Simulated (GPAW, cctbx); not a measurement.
# Be3Cu2W3Au: deformation density and structure factors from DFT

Question: by how much does bonding change the X-ray structure factors of Be3Cu2W3Au, how firmly does DFT give the change, and what does a routine refinement make of it?

The cell comes from substitution in a known structure type and wasn't matched to any measured phase. All numbers below are calculated.

## 1. Find the equilibrium geometry

The density hangs on the geometry, so cell and atoms are relaxed first, with the symmetry held. The cutoff is set higher than for the density because stress converges slowly with plane waves.

Settings: GPAW 26.7.0, PBE, 570 eV, 6×4×4 k-points (along the axes of the calculation cell), Fermi–Dirac width 0.1 eV, BFGS to 0.03 eV/Å.

```text
cell
1.0
     0.000000000    0.000000000    3.388000000
     6.596000000    0.000000000    0.000000000
    -3.298000000    5.712303563    0.000000000
Au W Cu Be
1 3 2 3
Direct
0.000000000 0.000000000 0.000000000
0.000000000 0.587300000 0.000000000
0.000000000 0.412700000 0.412700000
0.000000000 0.000000000 0.587300000
0.500000000 0.666666667 0.333333333
0.500000000 0.333333333 0.666666667
0.500000000 0.764400005 0.764400005
0.500000000 0.235599995 0.000000000
0.500000000 0.000000000 0.235599995
```

```console
$ OMP_NUM_THREADS=1 mpirun -n 4 gpaw python run.py > gpaw.log
```

```text
BFGS:    0      -51.305833        1.707876
BFGS:    1      -51.492307        1.556951
BFGS:    2      -52.335926        1.008712
BFGS:    3      -52.538916        0.524093
...
BFGS:   21      -54.294342        0.245478
BFGS:   22      -54.307089        0.129247
BFGS:   23      -54.310230        0.027981
cell  4.0806 5.7320 5.7320  120.00 90.00 90.00
volume 116.106 A^3, largest force 0.029 eV/A, largest stress 0.35 GPa
```

The cell moved far, while the k-mesh and basis were chosen for the start, so the final shape may be somewhat biased.

After 23 steps the volume has changed by -9.0 % and the energy by -3.004 eV; the largest stress left is 0.35 GPa. It took 5.2 min on 4 cores of AMD EPYC 7B13 (Zen 3) (shared host), peak memory 1.5 GiB.

Relaxed structure: P-62m (no. 189), a = 5.7320 Å, b = 5.7320 Å, c = 4.0806 Å, α = 90.00°, β = 90.00°, γ = 120.00°.

| atom | mult. | x | y | z |
| --- | --- | --- | --- | --- |
| Au1 | 1 | 0 | 0 | 0 |
| W1 | 3 | 0.5189 | 0 | 0 |
| Cu1 | 2 | 2/3 | 1/3 | 1/2 |
| Be1 | 3 | 0.7615 | 0.7615 | 1/2 |

## 2. The all-electron density

X-rays see the whole electron density, so the PAW density is rebuilt with its core regions. Subtracting spherical free atoms from the same code cancels the cores and leaves the deformation density Δρ, the part due to bonding.

Settings: PBE, 450 eV, 6×5×5 k-points (along the axes of the calculation cell), Fermi–Dirac width 0.1 eV; primitive cell of 9 atoms.

```console
$ OMP_NUM_THREADS=1 mpirun -n 4 gpaw python run.py > gpaw.log
```

```text
|iter:   1|       0s |  -65.170143 | +0.33 |       |
|iter:   2|       1s |  -59.163969 | -0.92 | -0.85 |
|iter:   3|       2s |  -55.575211 | -0.99 | -1.00 |
...
|iter:  11|      10s |  -54.104506c| -6.14 | -4.00 |
|iter:  12|      11s |  -54.104510c| -7.34 | -4.71c|
|iter:  13|      11s |  -54.104508c| -7.94c| -5.25c|
```

```text
grid (40, 60, 60)  electrons 371.000  moved by bonding 2.263 e
deformation density beyond 0.5 A of the nuclei: max 0.080, min -0.351 e/A^3
atom        x       y       z   Voronoi charge  moment
Au1    0.0000  0.0000  0.0000      0.284       0.00
W 2    0.0000  0.5188  0.0000      0.085       0.00
W 3    0.0000  0.4812  0.4812      0.085       0.00
W 4    0.0000  0.0000  0.5188      0.085       0.00
Cu5    0.5000  0.6667  0.3333      0.027       0.00
Cu6    0.5000  0.3333  0.6667      0.027       0.00
Be7    0.5000  0.7615  0.7615     -0.198       0.00
Be8    0.5000  0.2385  0.0000     -0.198       0.00
Be9    0.5000  0.0000  0.2385     -0.198       0.00
mean inner potential of superposed free atoms 27.860 V
total magnetic moment 0.000 muB
```

Deformation density in a plane through the shortest contact of the Cu atom at the origin, in 0.01 e/Å³ (clipped at ±99); x from -1.6 to 3.8 Å, y from 2.4 down to -2.4 Å:

```text
 -2   0   1   3   5   2  -3  -3   2   2   1   .   .   .  -4  -2
  4   .   .   4   4   4   2   1   1  -1  -3   1   .   2  -4  -3
 -2   .   .   4   4   3   2   1   0  -2  -4  -3   0   0   0  -2
 -4  -2   2   5   4   2   2   1  -1  -2  -3  -1   1   3   2  -1
 -2   0   3   3  -2  -4   0   1   0  -3  -4  -2   1   3   2   0
  0   1   0  -8   . -14  -7   2   2  -1   1   .   0   0  -1  -2
  1   1  -3 -13   .   . -11   2   4   4   .   .   0  -3  -3  -4
  2   3   0  -8   . -15  -7   3   4   4   7   .  -3  -3  -2  -2
  4   4   4   3  -2  -4   0   2   4   4   4   3   1   0  -1   0
  4   4   4   3   2   1   1   2   3   4   4   4   2   1   1   1
  4   .   .  -1  -1   0   0   1   1   1  -5  -8  -7  -2   1   2
  2   .   .  -3  -4  -2  -1   0   1  -4 -14   .   .  -8   2   4
 -4   2   2  -2  -3  -3  -2   0   2  -2 -14   .   .  -7   4   4
```

Atoms in or within 0.15 Å of the plane: Cu (0.0, 0.0), Cu (2.5, -2.2), Be (2.7, 2.3), Be (-1.1, -1.9), Be (-1.1, 1.9), Be (2.2, 0.0) Å. Dots mark points within about 0.45 Å of a nucleus; large values next to them are atomic features.

Be gains most (-0.20 e) and Au loses most (+0.28 e), which isn't the order of electronegativity: valence and coordination count too, and Voronoi cells cut space at the midplane whatever the atoms' sizes. Along the shortest contact from the Cu atom at the map's origin, Cu–Be at 2.23 Å, Δρ is +0.04 e/Å³ at the midpoint; the highest value on the line, +0.04, lies at the edge of the range, 0.5 Å from Be, and is an atomic rather than a bond feature: little piles up between the atoms. At the midpoints of other shortest contacts it is 0.00 (Be–Be, 2.37 Å), +0.03 (Au–Be, 2.46 Å), +0.01 (W–Be, 2.60 Å) and +0.04 (W–Cu, 2.63 Å) e/Å³. Point values carry grid noise of about 0.01 e/Å³. The run needed 13 iterations, 23 s.

## 3. From the density to structure factors

The Fourier components of Δρ, added to those of the free atoms, give the static X-ray structure factors; the Mott–Bethe relation turns them into the Fourier components V of the potential that fast electrons feel.

```text
static structure factors of the conventional cell: F in electrons, V (Mott-Bethe) in volts
   h  k  l      d  |F| table  |F| free   |F| DFT   change   |V| free  |V| DFT  change %
   1  0  0  4.9641    17.232    17.201    17.346    0.145     1.154    1.013    -12.2
   0  0  1  4.0806   217.118   217.026   216.827   -0.199     9.185    9.316      1.4
   1  0  1  3.1523    28.418    28.272    27.831   -0.441     0.859    1.032     20.2
   1  1  0  2.8660    57.488    57.234    56.714   -0.520     2.520    2.662      5.6
   2  0  0  2.4820   225.321   225.220   224.660   -0.560     9.419    9.555      1.4
   1  1  1  2.3453    52.153    51.854    51.562   -0.292     3.069    3.128      1.9
   2  0  1  2.1206   264.960   264.443   263.508   -0.934    11.599   11.765      1.4
   0  0  2  2.0403   290.868   290.155   289.307   -0.848    13.285   13.425      1.0
   1  0  2  1.8871    14.192    13.967    13.951   -0.016     0.621    0.624      0.4
   2  1  0  1.8762    34.834    34.674    34.539   -0.135     2.121    2.143      1.0
   2  1  1  1.7047    36.063    35.958    35.729   -0.229     1.594    1.628      2.1
   1  1  2  1.6621    47.302    47.092    46.756   -0.336     1.968    2.012      2.3
   3  0  0  1.6547    51.308    51.072    50.453   -0.619     2.535    2.602      2.6
   2  0  2  1.5761   197.528   197.261   197.406    0.145     6.540    6.526     -0.2
```

The largest X-ray change is -0.93 e on 201, 0.4 % of |F|. For electrons V goes as (Z − F)/g², so a change of F counts against Z − F, which is small at low angle and wherever the atoms' terms cancel: |V| of 101 moves by +20.2 % (0.86 to 1.03 V) against -1.6 % in |F|. The last three rows still change by up to 0.62 e; the table stops while the angles are still low. The tabulated Hartree–Fock atoms differ from the free DFT atoms by up to 0.71 e, so the choice of reference atom matters too.

## 4. The functional ladder

The same geometry is run with other functionals, to see whether the bonding signal is larger than the spread between approximations. Free atoms are LDA for LDA and PBE otherwise. Any other changed setting is in the row's label.

| run | ΔF 201 (e) | ΔF 002 (e) | ΔF 200 (e) | q(Be) (e) | moved (e) | time |
| --- | --- | --- | --- | --- | --- | --- |
| PBE | -0.934 | -0.848 | -0.560 | -0.198 | 2.263 | 23 s |
| LDA | -0.916 | -0.835 | -0.536 | -0.193 | 2.215 | 22 s |
| RPBE | -0.928 | -0.841 | -0.557 | -0.199 | 2.248 | 23 s |

At the base's settings ΔF(201) spans -0.934 to -0.916 e, a spread of 2 % of the PBE value; over the three listed reflections the spread is at most 4 %, so sign and size hold across the functionals. Times are from shared hosts.

## 5. What a spherical-atom refinement makes of it

Routine crystallography fits spherical atoms. To see the bias, intensities are simulated from tabulated atoms plus the DFT change ΔF, so that bonding alone can misfit (5340 reflections of the full sphere, merged to the counts below, to 0.45 Å, 0.5 % proportional noise plus counting noise, assumed isotropic U as listed, Δρ smeared by the mean U) and refined with cctbx over different ranges.

```csv
range,data,R1,GooF,U Au1 (true 0.0051),U W1 (true 0.0052),U Cu1 (true 0.0075),U Be1 (true 0.0124),largest shift (Å),"Δρ max, min (e/Å³)"
all data,533,0.0038,1.05,0.0051,0.0052,0.0074,0.0125,0.0018,"0.36, -0.55"
"low resolution, d > 0.84",94,0.0031,1.27,0.0049,0.0051,0.0075,0.0112,0.0010,"0.26, -0.25"
"high order, d < 0.75",405,0.0042,0.97,0.0051,0.0052,0.0074,0.0129,0.0009,"0.33, -0.40"
"occupancies free, d > 0.7",154,0.0031,1.12,0.0050,0.0052,0.0070,0.0117,0.0018,"0.27, -0.26"
```

With all data GooF is 1.05, so at this noise the bonding hardly shows; the top residual peak, near noise level, lies 1.47 Å from Au and 1.58 Å from W, between them. No U is off by more than 3 s.u. at low resolution. With Au1 held at 1 and the scale free, the other occupancies refine to W1 1.002(0.001), Cu1 0.992(0.003) and Be1 1.012(0.025), within three s.u. of full.

## 6. Answer

Bonding moves 2.26 e in the primitive cell of Be3Cu2W3Au and changes the structure factors of the conventional cell in the table above by at most 0.93 e (201, 0.4 %), and among reflections above 2 % of the strongest by up to 1.6 % (101). The shortest bond, Cu–Be, has Δρ = +0.04 e/Å³ at its midpoint. At the base's settings ΔF(201) spans -0.934 to -0.916 e, a spread of 2 % of the PBE value; over the three listed reflections the spread is at most 4 %, so sign and size hold across the functionals. With all data GooF is 1.05, so at this noise the bonding hardly shows. Limits: static density, frozen cores, no spin–orbit coupling.

[Outputs are excerpts: Python notices, other lines and further rows are left out; steps that failed or that the build refused (PBEsol, TPSS) are not shown.]

[Logs are printed without paths, hosts, clocks, repeated set-up lines and the standing remarks that a program may print on its own settings, such as how far it seeks lower states.]
